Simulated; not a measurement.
# Ge (Fd-3m, 2 atoms in the cell): zone-centre modes under pressure

Wanted: Grüneisen parameters and pressure coefficients of the modes of Ge (Fd-3m, 2 atoms in the cell).

Main program and level: unnamed code; DFT PBEsol, scalar-relativistic, plane waves, PAW; PAW set soft_1.

### 1. The starting structure

The structure is cubic, space group Fd-3m (No. 227). Conventional cell: a = 5.658 Å, b = 5.658 Å, c = 5.658 Å, α = 90.00°, β = 90.00°, γ = 90.00°. Ge has 4 Ge at 2.45 Å nearest.

### 2. Relaxation

Harmonic phonons are second derivatives at a point where the forces vanish, and they are wanted at zero stress, so atoms and cell are relaxed first.

input.yaml

```yaml
crystal:
  lattice:
    - [0.0, 2.82891, 2.82891]
    - [2.82891, 0.0, 2.82891]
    - [2.82891, 2.82891, 0.0]
  atoms:
    - { symbol: Ge, position: [0.5, 0.5, 0.5] }
    - { symbol: Ge, position: [0.75, 0.75, 0.75] }
kpoints:
  mp_grid: { grid: [14, 14, 14] }
hamiltonian:
  xc: pbesol
  pseudopotentials: { kind: paw, paw: { folder: soft_1 }, xc_functional: pbe }
scf:
  occupations: { method: gaussian, width: 0.1 }
output:
  forces: true
  stress: true
  eigenvalues: true
  write_density: true
  write_potential: true
  elf: true
  volumetric_format: npy
relax:
  adjacent_minimum: "off"
  f_tol: 0.005
  max_steps: 80
  cell: { stress_tol: 0.05 }
```

The run is started by

```sh
$ dft run input.yaml --threads 4 --pin off --max-ram 10240MiB --backend cpu --events-out ev --progress --plain --runs-dir out
```

Numbers of over 12 decimals in the logs are rounded to 6 here.

Log:

```text
Engine: dft, aarch64-unknown-linux-gnu
Pseudopotentials: kind: paw
Pseudopotential: Ge, paw, valence charge 14, recommended cutoff 420 eV (normal), soft_1/Ge.paw
Functional definition: PBEsol
  exchange = pbesol_x
  correlation = pbesol_c
Crystal: 2 atoms, lattice volume = 45.278 Å³
Basis set: ecut = 420 eV, 893 PW (Γ), exchange–correlation on 54×54×54 points (8 copies of the dense FFT grid, shifted against one another)
Bands: 18, of which v1, the nominal top of the filled ones, is band 14 counted from 1 (13 counted from 0)
Symmetry: 48 space group operations
Space group: Fd-3m (ITA 227), of the structure as read, at distance tolerance 3.6e-5 Å
k-points: 104 of 2744
Non-local potential: Ge, projectors of the file, l = 0: 2, l = 1: 2, l = 2: 3, l = 3: 1
PAW form: soft (Blöchl's): semilocal exchange-correlation on the pseudo side does not see the compensation charge
PAW frozen core: Ge, regenerated for the run's functional, and the local potential with it (the file was generated under x = pbe(κ = 0.804, μ = 0.219515), c = pbe(β = 0.066725))
PAW one-centre angular grid: Ge, 590 points (default); XC on 64 Gauss nodes
Initial density: superposition of atomic densities (chi_scale 0.1, normalization cell)
Initial wavefunctions: pseudopotential atomic-orbital guess
Functional: x = pbesol(κ = 0.804, μ = 0.123457), c = pbesol(β = 0.046)
SCF iter   1: F=—  HF=-8507.077289 eV  |F-HF|=—  |Δ(HF+E_count)|=         —  Δρ=3.54e-2  dr2=4.51e-1  ethr=3.10e-3  ⟨swp⟩=5.6  Hψ=8819  notcnv=0
preconditioner: auto → none  [insulator: Δε(μ)=0.207 eV  Ē_g=23.286 eV  σ=0.100 eV  W_gap=0.74  n_scr=14 (ndim 8)  ℏωp=29.2 eV  f_vac=0.000  D(μ)=0.02/eV (n_scr^D=0)  ε∞_Penn≈2.6]
SCF iter   2: F=—  HF=-8507.012554 eV  |F-HF|=—  |Δ(HF+E_count)|=   6.47e-2  Δρ=1.68e-2  dr2=8.41e-2  ethr=1.61e-3  ⟨swp⟩=2.0  Hψ=3072  notcnv=0
SCF iter   3: F=—  HF=-8507.006159 eV  |F-HF|=—  |Δ(HF+E_count)|=   6.40e-3  Δρ=1.65e-3  dr2=3.18e-4  ethr=3.00e-4  ⟨swp⟩=2.5  Hψ=2685  notcnv=0
SCF iter   4: F=—  HF=-8507.006325 eV  |F-HF|=—  |Δ(HF+E_count)|=   1.67e-4  Δρ=2.63e-4  dr2=2.11e-5  ethr=1.14e-6  ⟨swp⟩=2.0  Hψ=3141  notcnv=0
SCF iter   5: F=—  HF=-8507.006278 eV  |F-HF|=—  |Δ(HF+E_count)|=   4.75e-5  Δρ=8.26e-5  dr2=2.35e-6  ethr=7.55e-8  ⟨swp⟩=2.0  Hψ=3331  notcnv=0
SCF iter   6: F=—  HF=-8507.006275 eV  |F-HF|=—  |Δ(HF+E_count)|=   2.32e-6  Δρ=2.21e-5  dr2=1.45e-7  ethr=8.38e-9  ⟨swp⟩=2.0  Hψ=3329  notcnv=0
SCF iter   7: F=-8507.006275 eV  HF=-8507.006275 eV  |F-HF|=2.10e-9  |Δ(HF+E_count)|=   1.16e-7  Δρ=2.16e-6  dr2=1.25e-9  ethr=3.57e-10  ⟨swp⟩=7.5  Hψ=11762  notcnv=0
SCF 1 converged in 7 iterations: F = -8507.006275 eV  dr2 = 1.25e-9
  greatest PAW one-centre occupation: 0.998 electrons in one spin orbital (limit 2), on the Ge atom at site 1 (counted from 0), in its partial waves of l = 2
relax step   1: F+E_penalty+E_count = -8507.00627520 eV  Δ(F+E_penalty+E_count) = +0.000e0 eV  max|allowed force component| = 9.252e-18 eV/Å  Δτ_max = 0.0000 Å  P = +0.652 GPa  Ω = 45.278 Å³  (7 SCF iters, dr2 threshold 1.00e-7 eV, accepted)
Crystal: 2 atoms, lattice volume = 45.628 Å³
Initial density: handed on by an earlier stage of this run
Initial wavefunctions: those handed on with the density
iter 1 solved again at ethr=2.68e-7 eV; its pass at ethr=3.10e-3 eV (dr2=7.50e-5 eV) is discarded
SCF iter   1: F=—  HF=-8507.007062 eV  |F-HF|=—  |Δ(HF+E_count)|=         —  Δρ=3.58e-4  dr2=6.59e-5  ethr=2.68e-7  ⟨swp⟩=2.0  Hψ=10470  notcnv=0
preconditioner: auto → Kerker (q_TF=auto, 2.515 Å⁻¹)  [metal: Δε(μ)=0.094 eV  Ē_g=23.385 eV  σ=0.100 eV  W_gap=0.46  n_scr=14 (ndim 8)  ℏωp=29.1 eV  f_vac=0.064  D(μ)=0.05/eV (n_scr^D=0)]
SCF iter   2: F=—  HF=-8507.007060 eV  |F-HF|=—  |Δ(HF+E_count)|=   2.09e-6  Δρ=2.41e-4  dr2=3.57e-5  ethr=2.36e-7  ⟨swp⟩=1.0  Hψ=1872  notcnv=0
SCF iter   3: F=—  HF=-8507.007058 eV  |F-HF|=—  |Δ(HF+E_count)|=   2.44e-6  Δρ=6.03e-5  dr2=3.37e-6  ethr=1.28e-7  ⟨swp⟩=2.0  Hψ=2276  notcnv=0
SCF iter   4: F=—  HF=-8507.007058 eV  |F-HF|=—  |Δ(HF+E_count)|=   2.69e-8  Δρ=3.95e-5  dr2=7.97e-7  ethr=1.20e-8  ⟨swp⟩=2.0  Hψ=3329  notcnv=0
SCF iter   5: F=-8507.007058 eV  HF=-8507.007058 eV  |F-HF|=2.98e-8  |Δ(HF+E_count)|=   6.53e-7  Δρ=6.19e-6  dr2=1.83e-8  ethr=7.14e-10  ⟨swp⟩=9.0  Hψ=13669  notcnv=0
SCF 2 converged in 5 iterations: F = -8507.007058 eV  dr2 = 1.83e-8
relax step   2: F+E_penalty+E_count = -8507.00705822 eV  Δ(F+E_penalty+E_count) = -7.830e-4 eV  max|allowed force component| = 7.806e-18 eV/Å  Δτ_max = 0.0000 Å  P = +0.122 GPa  Ω = 45.628 Å³  energy of the carried Pulay correction = -5.926e-5 eV  (5 SCF iters, dr2 threshold 2.00e-7 eV, accepted)
Crystal: 2 atoms, lattice volume = 45.709 Å³
iter 1 solved again at ethr=1.54e-8 eV; its pass at ethr=3.10e-3 eV (dr2=4.31e-6 eV) is discarded
SCF iter   1: F=—  HF=-8507.007076 eV  |F-HF|=—  |Δ(HF+E_count)|=         —  Δρ=8.32e-5  dr2=3.83e-6  ethr=1.54e-8  ⟨swp⟩=2.0  Hψ=10463  notcnv=0
preconditioner: auto → Kerker (q_TF=auto, 2.514 Å⁻¹)  [metal: Δε(μ)=0.089 eV  Ē_g=23.379 eV  σ=0.100 eV  W_gap=0.44  n_scr=14 (ndim 8)  ℏωp=29.1 eV  f_vac=0.063  D(μ)=0.05/eV (n_scr^D=0)]
SCF iter   2: F=—  HF=-8507.007076 eV  |F-HF|=—  |Δ(HF+E_count)|=   3.02e-7  Δρ=5.69e-5  dr2=2.12e-6  ethr=1.37e-8  ⟨swp⟩=1.0  Hψ=1872  notcnv=0
SCF iter   3: F=—  HF=-8507.007076 eV  |F-HF|=—  |Δ(HF+E_count)|=   2.57e-8  Δρ=1.46e-5  dr2=1.42e-7  ethr=7.57e-9  ⟨swp⟩=2.1  Hψ=2283  notcnv=0
SCF iter   4: F=—  HF=-8507.007076 eV  |F-HF|=—  |Δ(HF+E_count)|=   7.58e-9  Δρ=9.26e-6  dr2=4.21e-8  ethr=1.33e-10  ⟨swp⟩=7.2  Hψ=11245  notcnv=0
SCF iter   5: F=-8507.007076 eV  HF=-8507.007076 eV  |F-HF|=2.85e-9  |Δ(HF+E_count)|=   3.37e-8  Δρ=2.29e-6  dr2=3.11e-9  ethr=1.33e-10  ⟨swp⟩=7.9  Hψ=11030  notcnv=0
SCF 3 converged in 5 iterations: F = -8507.007076 eV  dr2 = 3.11e-9
relax step   3: F+E_penalty+E_count = -8507.00707602 eV  Δ(F+E_penalty+E_count) = -1.780e-5 eV  max|allowed force component| = 4.626e-17 eV/Å  Δτ_max = 0.0000 Å  P = +0.002 GPa  Ω = 45.709 Å³  energy of the carried Pulay correction = -7.294e-5 eV  (5 SCF iters, dr2 threshold 3.72e-8 eV, accepted)
Initial wavefunctions: pseudopotential atomic-orbital guess (no wavefunctions were taken with the density)
iter 1 solved again at ethr=1.73e-7 eV; its pass at ethr=3.10e-3 eV (dr2=4.85e-5 eV) is discarded
SCF iter   1: F=—  HF=-8507.007153 eV  |F-HF|=—  |Δ(HF+E_count)|=         —  Δρ=7.25e-6  dr2=5.75e-9  ethr=1.73e-7  ⟨swp⟩=2.5  Hψ=12991  notcnv=0
eigensolver tolerance schedule: the retry pair's looser diagonalisation over-reported the residual by 8437.09 of it (diagonalisation noise at 0.89 of the residual, at the tolerance the schedule requests for it); recorded, not acted on — ethr = c·dr2/N_el stays at c = 1.0e-1
preconditioner: auto → Kerker (q_TF=auto, 2.514 Å⁻¹)  [metal: Δε(μ)=0.089 eV  Ē_g=23.380 eV  σ=0.100 eV  W_gap=0.44  n_scr=14 (ndim 8)  ℏωp=29.1 eV  f_vac=0.063  D(μ)=0.05/eV (n_scr^D=0)]
SCF iter   2: F=—  HF=-8507.007151 eV  |F-HF|=—  |Δ(HF+E_count)|=   2.31e-6  Δρ=5.51e-6  dr2=4.96e-9  ethr=2.05e-11  ⟨swp⟩=3.2  Hψ=4472  notcnv=0
SCF iter   3: F=—  HF=-8507.007151 eV  |F-HF|=—  |Δ(HF+E_count)|=   3.03e-9  Δρ=2.31e-6  dr2=1.20e-9  ethr=1.77e-11  ⟨swp⟩=2.0  Hψ=3245  notcnv=0
SCF iter   4: F=—  HF=-8507.007151 eV  |F-HF|=—  |Δ(HF+E_count)|=  7.95e-10  Δρ=4.75e-7  dr2=1.41e-10  ethr=4.27e-12  ⟨swp⟩=2.5  Hψ=2843  notcnv=0
SCF iter   5: F=—  HF=-8507.007151 eV  |F-HF|=—  |Δ(HF+E_count)|=  1.82e-10  Δρ=1.78e-7  dr2=2.38e-11  ethr=1.00e-12  ⟨swp⟩=2.0  Hψ=2198  notcnv=0
SCF iter   6: F=-8507.007151 eV  HF=-8507.007151 eV  |F-HF|=1.82e-12  |Δ(HF+E_count)|=  2.36e-11  Δρ=4.77e-8  dr2=1.44e-12  ethr=1.00e-12  ⟨swp⟩=5.0  Hψ=7080  notcnv=0
SCF 4 converged in 6 iterations: F = -8507.007151 eV  dr2 = 1.44e-12
relax step   4: F+E_penalty+E_count = -8507.00715097 eV  Δ(F+E_penalty+E_count) = -7.494e-5 eV  max|allowed force component| = 7.864e-17 eV/Å  Δτ_max = 0.0000 Å  P = +0.003 GPa  Ω = 45.709 Å³  stress off target by 2.85e-3 GPa  SCF on the basis re-selected at this cell (its energy is not comparable with the rows above)  (6 SCF iters)
basis re-selected at this cell: Δ(F+E_penalty+E_count) = -7.494e-5 eV, ΔP = +0.001 GPa vs the last step (what re-selecting the basis moved, of the pressure what is left beyond the Pulay correction that the steps carried, after the strain that the cell walked since its last selection, with what the two solves' SCF thresholds leave and, on support functions, any second-order correction that the steps lacked; it is no m [...]
SCF converged after 6 iterations
Free energy (F): -8507.007151 eV
Harris-Foulkes:  -8507.007151 eV  (|F-HF|=1.82e-12)
Internal energy: -8507.006908 eV  (E = F + TS)
E sigma→0 (E₀):  -8507.007029 eV
Entropy (-TS):   -0.000243 eV (-0.122 meV/atom)
Fermi energy:    8.299998 eV
--- Per-component energies (eV) ---
  E_band       = -306.743194
  E_kinetic    = 185.598640
  E_local      = -4517.700087  (includes V_loc(G=0)·N_el)
  E_nonlocal   = 438.715711
  E_hartree    = 2150.059688
  E_xc         = -142.139307
  E_vxc        = -130.257084  (∫ρ·V_xc dr)
  E_paw        = -3944.720225  (= ΣΔE_a)
  E_vpaw       = -583.219901  (= ΣTr[D̂ρ^β])
  E_aug_tail   = 0.000051  (compensation charges beyond the density's cutoff)
  E_ewald      = -2678.657255
  E_core_change = 1.835876  (= ΣΔE_core)
  E_smearing   = -0.000243  (= −TS)
  E_closure    = -0.000000  (closes the sum)
  Σ components = -8507.007151   (vs F -8507.007151, Δ=0.00e0)
--- Forces (eV/Å), atoms counted from 1 ---
  atom   1  Ge    -0.00000000     0.00000000    -0.00000000
  atom   2  Ge     0.00000000    -0.00000000    -0.00000000
  max |Σ_I F_I| component: 9.25e-18 eV/Å
--- Stress (GPa, compression-positive) ---
        0.002854       0.000000       0.000000
        0.000000       0.002854      -0.000000
        0.000000       0.000000       0.002854
  P = ⅓ Tr σ = 0.0029 GPa (0.029 kbar)
--- Band table (eV; the first three rows and the last of 104) ---
  k-point 0: bands = [... 10 lower, -4.4360, 8.1825, 8.2843, 8.2843, 8.2843, 10.8067, 10.8067, 10.8067]
  k-point 1: bands = [... 10 lower, -4.3740, 6.9360, 8.1590, 8.1590, 9.1023, 10.9735, 10.9735, 11.0704]
  k-point 2: bands = [... 10 lower, -4.1898, 5.5512, 7.8730, 7.8730, 9.2156, 11.3550, 11.3550, 11.9688]
  k-point 103: bands = [... 10 lower, -0.4877, -0.4877, 4.4263, 4.4263, 11.8876, 11.8876, 13.5939, 13.5939]
--- Relaxed structure (3 steps of the walk, 3 accepted, 1 SCFs on fresh bases) ---
  F+E_penalty+E_count = -8507.00715097 eV   max|allowed force component| = 7.864e-17 eV/Å   (the final SCF, on the basis selected at the relaxed cell)
  cell:  # Å, volume = 45.7093 Å³
    - [0, 2.837863, 2.837863]
    - [2.837863, 0, 2.837863]
    - [2.837863, 2.837863, 0]
  atoms:
    - { symbol: Ge, position: [0.5, 0.5, 0.5] }
    - { symbol: Ge, position: [0.750000, 0.750000, 0.750000] }
```

Run time: 9.9 s. Hardware: 4 threads of Arm Neoverse N1, shared host; peak memory 0.39 GiB.

Relaxation path:

| step | energy less that of the first step (eV) | largest force component (eV/Å) | pressure (GPa) | volume (Å³) |
| --- | --- | --- | --- | --- |
| 1 | 0.0000 | 0.0000 | 0.65 | 45.28 |
| 2 | -0.0008 | 0.0000 | 0.12 | 45.63 |
| 3 | -0.0008 | 0.0000 | 0.00 | 45.71 |
| 4* | -0.0009 | 0.0000 | 0.00 | 45.71 |

Relaxation steps marked * repeat the geometry before them on a plane-wave basis chosen anew for their cell, so energy and pressure can jump there.

The run keeps the 48 symmetry operations that it works with, so distortions that break them were not tested.

```
conventional cell, symmetrised  before  after  change
                         a (Å)   5.658  5.676  +0.3 %
                         b (Å)   5.658  5.676  +0.3 %
                         c (Å)   5.658  5.676  +0.3 %
              volume (Å³/atom)   22.64  22.85  +1.0 %
```

Final coordinates:

```
Ge
1.0
     0.00000    2.83786    2.83786
     2.83786    0.00000    2.83786
     2.83786    2.83786    0.00000
Ge
2
Direct
  0.50000 0.50000 0.50000
  0.75000 0.75000 0.75000
```

This step gave:

```yaml
pressure: 0.002854 GPa
volume_per_atom: 22.85 Å³
gap_on_the_k_mesh: 0 eV
```

ELF in the ac plane of a cell with a along [110], b along [-110] and c along [001] of the cube at fractional y = 0.000, with atoms of Ge within 0.2 Å of it. It is the smooth field of the valence electrons, not physical close to the nuclei.

Ten even steps from '0' (0.02) to '9' (0.71), each cell a mean:
```
3356423564333564235643
4554201355545542013555
6642000135666420001356
5420000013454200000134
1100000001111000000011
0000000000000000000000
0000122100000001221000
0013455320000134553200
0035666541000356665410
1245544553112455445531
3565343466435653434664
6886342588768863425887
6798534799667985347996
3589767996335897679963
5368766874353687668743
```
Columns run along a (8.0 Å), rows up along c (5.7 Å), edges of the conventional cell, whose origin can differ from the input's. Atoms in or near the plane, at fractional coordinates: Ge at (0.00, 0.00), Ge at (0.50, 0.00), Ge at (0.25, 0.25), Ge at (0.75, 0.25).

Electrostatic potential energy in the ac plane of a cell with a along [110], b along [-110] and c along [001] of the cube at fractional y = 0.000, with atoms of Ge within 0.2 Å of it. With pseudopotentials it is smooth inside the atoms' cores, unlike the true potential.

Ten even steps from '_' (-14 eV) to '@' (12 eV), each cell a mean:
```
..__::##@@@@@@%%++____..__::##@@@@@@%%++____
__..++%%@@@@@@@@##--____..++%%@@@@@@@@##--__
++**%%@@@@@@@@@@%%##++++**%%@@@@@@@@@@%%##++
%%@@@@@@@@@@@@@@@@@@%%%%@@@@@@@@@@@@@@@@@@%%
@@@@@@@@@@@@@@@@@@@@@@@@@@@@@@@@@@@@@@@@@@@@
@@@@@@@@@@@@@@@@@@@@@@@@@@@@@@@@@@@@@@@@@@@@
@@@@@@@@@@@@@@@@@@@@@@@@@@@@@@@@@@@@@@@@@@@@
@@@@@@@@%%%%%%@@@@@@@@@@@@@@@@%%%%%%@@@@@@@@
@@@@@@%%++====##%%@@@@@@@@@@%%++====##%%@@@@
@@@@%%==______::##@@@@@@@@%%==______::##@@@@
@@@@##..__..____++%%@@@@@@##..__..____++%%@@
##%%##..__....__++%%%%##%%##..__....__++%%%%
::==**==______::**++--::==**==______::**++--
____==**++--==****..______==**++--==****..__
..__..##%%%%%%%%==__....__..##%%%%%%%%==__..
```
Columns run along a (8.0 Å; values clipped at the 3rd and 97th percentile), rows up along c (5.7 Å), edges of the conventional cell, whose origin can differ from the input's. Atoms in or near the plane, at fractional coordinates: Ge at (0.00, 0.00), Ge at (0.50, 0.00), Ge at (0.25, 0.25), Ge at (0.75, 0.25).

Valence density in the ac plane of a cell with a along [110], b along [-110] and c along [001] of the cube at fractional y = 0.000, with atoms of Ge within 0.2 Å of it. It is the smooth field of the valence electrons, not physical close to the nuclei.

Ten steps, logarithmic in the rise over the least value, from '_' (0 e/Å³) to '@' (33 e/Å³), each cell a mean:
```
%%++::..________..--##%%++::..________..--##
==::..____________..--==::..____________..--
....________________......________________..
____________________________________________
____________________________________________
____________________________________________
____________________________________________
____________________________________________
________........______________........______
______..--++==::..__________..--++==::..____
____..::**@@%%--..________..::**@@%%--..____
......::**@@%%==............::**@@%%==......
::....::--++==::....::::....::--++==::....::
**==::............::++**==::............::++
@@**::....____....==%%@@**::....____....==%%
```
Columns run along a (8.0 Å), rows up along c (5.7 Å), edges of the conventional cell, whose origin can differ from the input's. Atoms in or near the plane, at fractional coordinates: Ge at (0.00, 0.00), Ge at (0.50, 0.00), Ge at (0.25, 0.25), Ge at (0.75, 0.25).

In this step the volume went from 22.64 to 22.85 Å³/atom.

### 3. Tight relaxation

At this level the gap closes at Γ, and partly filled states there would soften the modes. So, after a tight relaxation on a Γ-centred mesh that is not shown, the volume is relaxed again on 12×12×12 points shifted off Γ, the mesh of all runs that follow.

input.yaml

```yaml
crystal:
  lattice:
    - [0.0, 2.8378629744, 2.8378629744]
    - [2.8378629744, 0.0, 2.8378629744]
    - [2.8378629744, 2.8378629744, 0.0]
  atoms:
    - { symbol: Ge, position: [0.5, 0.5, 0.5] }
    - { symbol: Ge, position: [0.75, 0.75, 0.75] }
kpoints:
  mp_grid: { grid: [12, 12, 12], shift: [0.5, 0.5, 0.5] }
hamiltonian:
  xc: pbesol
  pseudopotentials: { kind: paw, paw: { folder: soft_1 }, xc_functional: pbe }
scf:
  occupations: { method: gaussian, width: 0.015 }
output:
  forces: true
  stress: true
  eigenvalues: true
relax:
  adjacent_minimum: "off"
  f_tol: 0.001
  max_steps: 60
  cell: { stress_tol: 0.01, fix: [shape] }
```

Log:

```text
[...]
k-point 181: bands = [... 10 lower, -2.2951, 0.7297, 6.0915, 6.7790, 9.1301, 11.8568, 12.2469, 15.5986]
--- Relaxed structure (2 steps of the walk, 2 accepted, 1 SCFs on fresh bases) ---
[...]
cell:  # Å, volume = 45.7049 Å³
    - [0, 2.837772, 2.837772]
    - [2.837772, 0, 2.837772]
    - [2.837772, 2.837772, 0]
  atoms:
    - { symbol: Ge, position: [0.499972, 0.499972, 0.499972] }
    - { symbol: Ge, position: [0.750028, 0.750028, 0.750028] }
[key lines of the parts left out:]
SCF converged after 6 iterations
Free energy (F): -8507.007654 eV
Fermi energy:    8.314066 eV
P = ⅓ Tr σ = -0.0013 GPa (-0.013 kbar)
```

Elapsed: 12 s, on 4 threads; peak memory 0.43 GiB.

Little changed from the start: no atom moved by 0.005 Å and no cell edge by 0.1 %.

Numbers from this step:

- pressure: -0.001274 GPa
- gap on the k-mesh: 0.1483 eV

The largest force component left is 0.070 meV/Å and the pressure is -0.001 GPa, within the tolerances set. The cell now holds 22.85 Å³/atom.

(Continued in part 2 of 2.)

[Logs are printed without paths, hosts, clocks, repeated set-up lines and the standing remarks that a program may print on its own settings, such as how far it seeks lower states.]

[Hosts, paths, dates, database ids (printed as entryN), source tags and the programs' standing remarks are cut or masked in the printed files.]
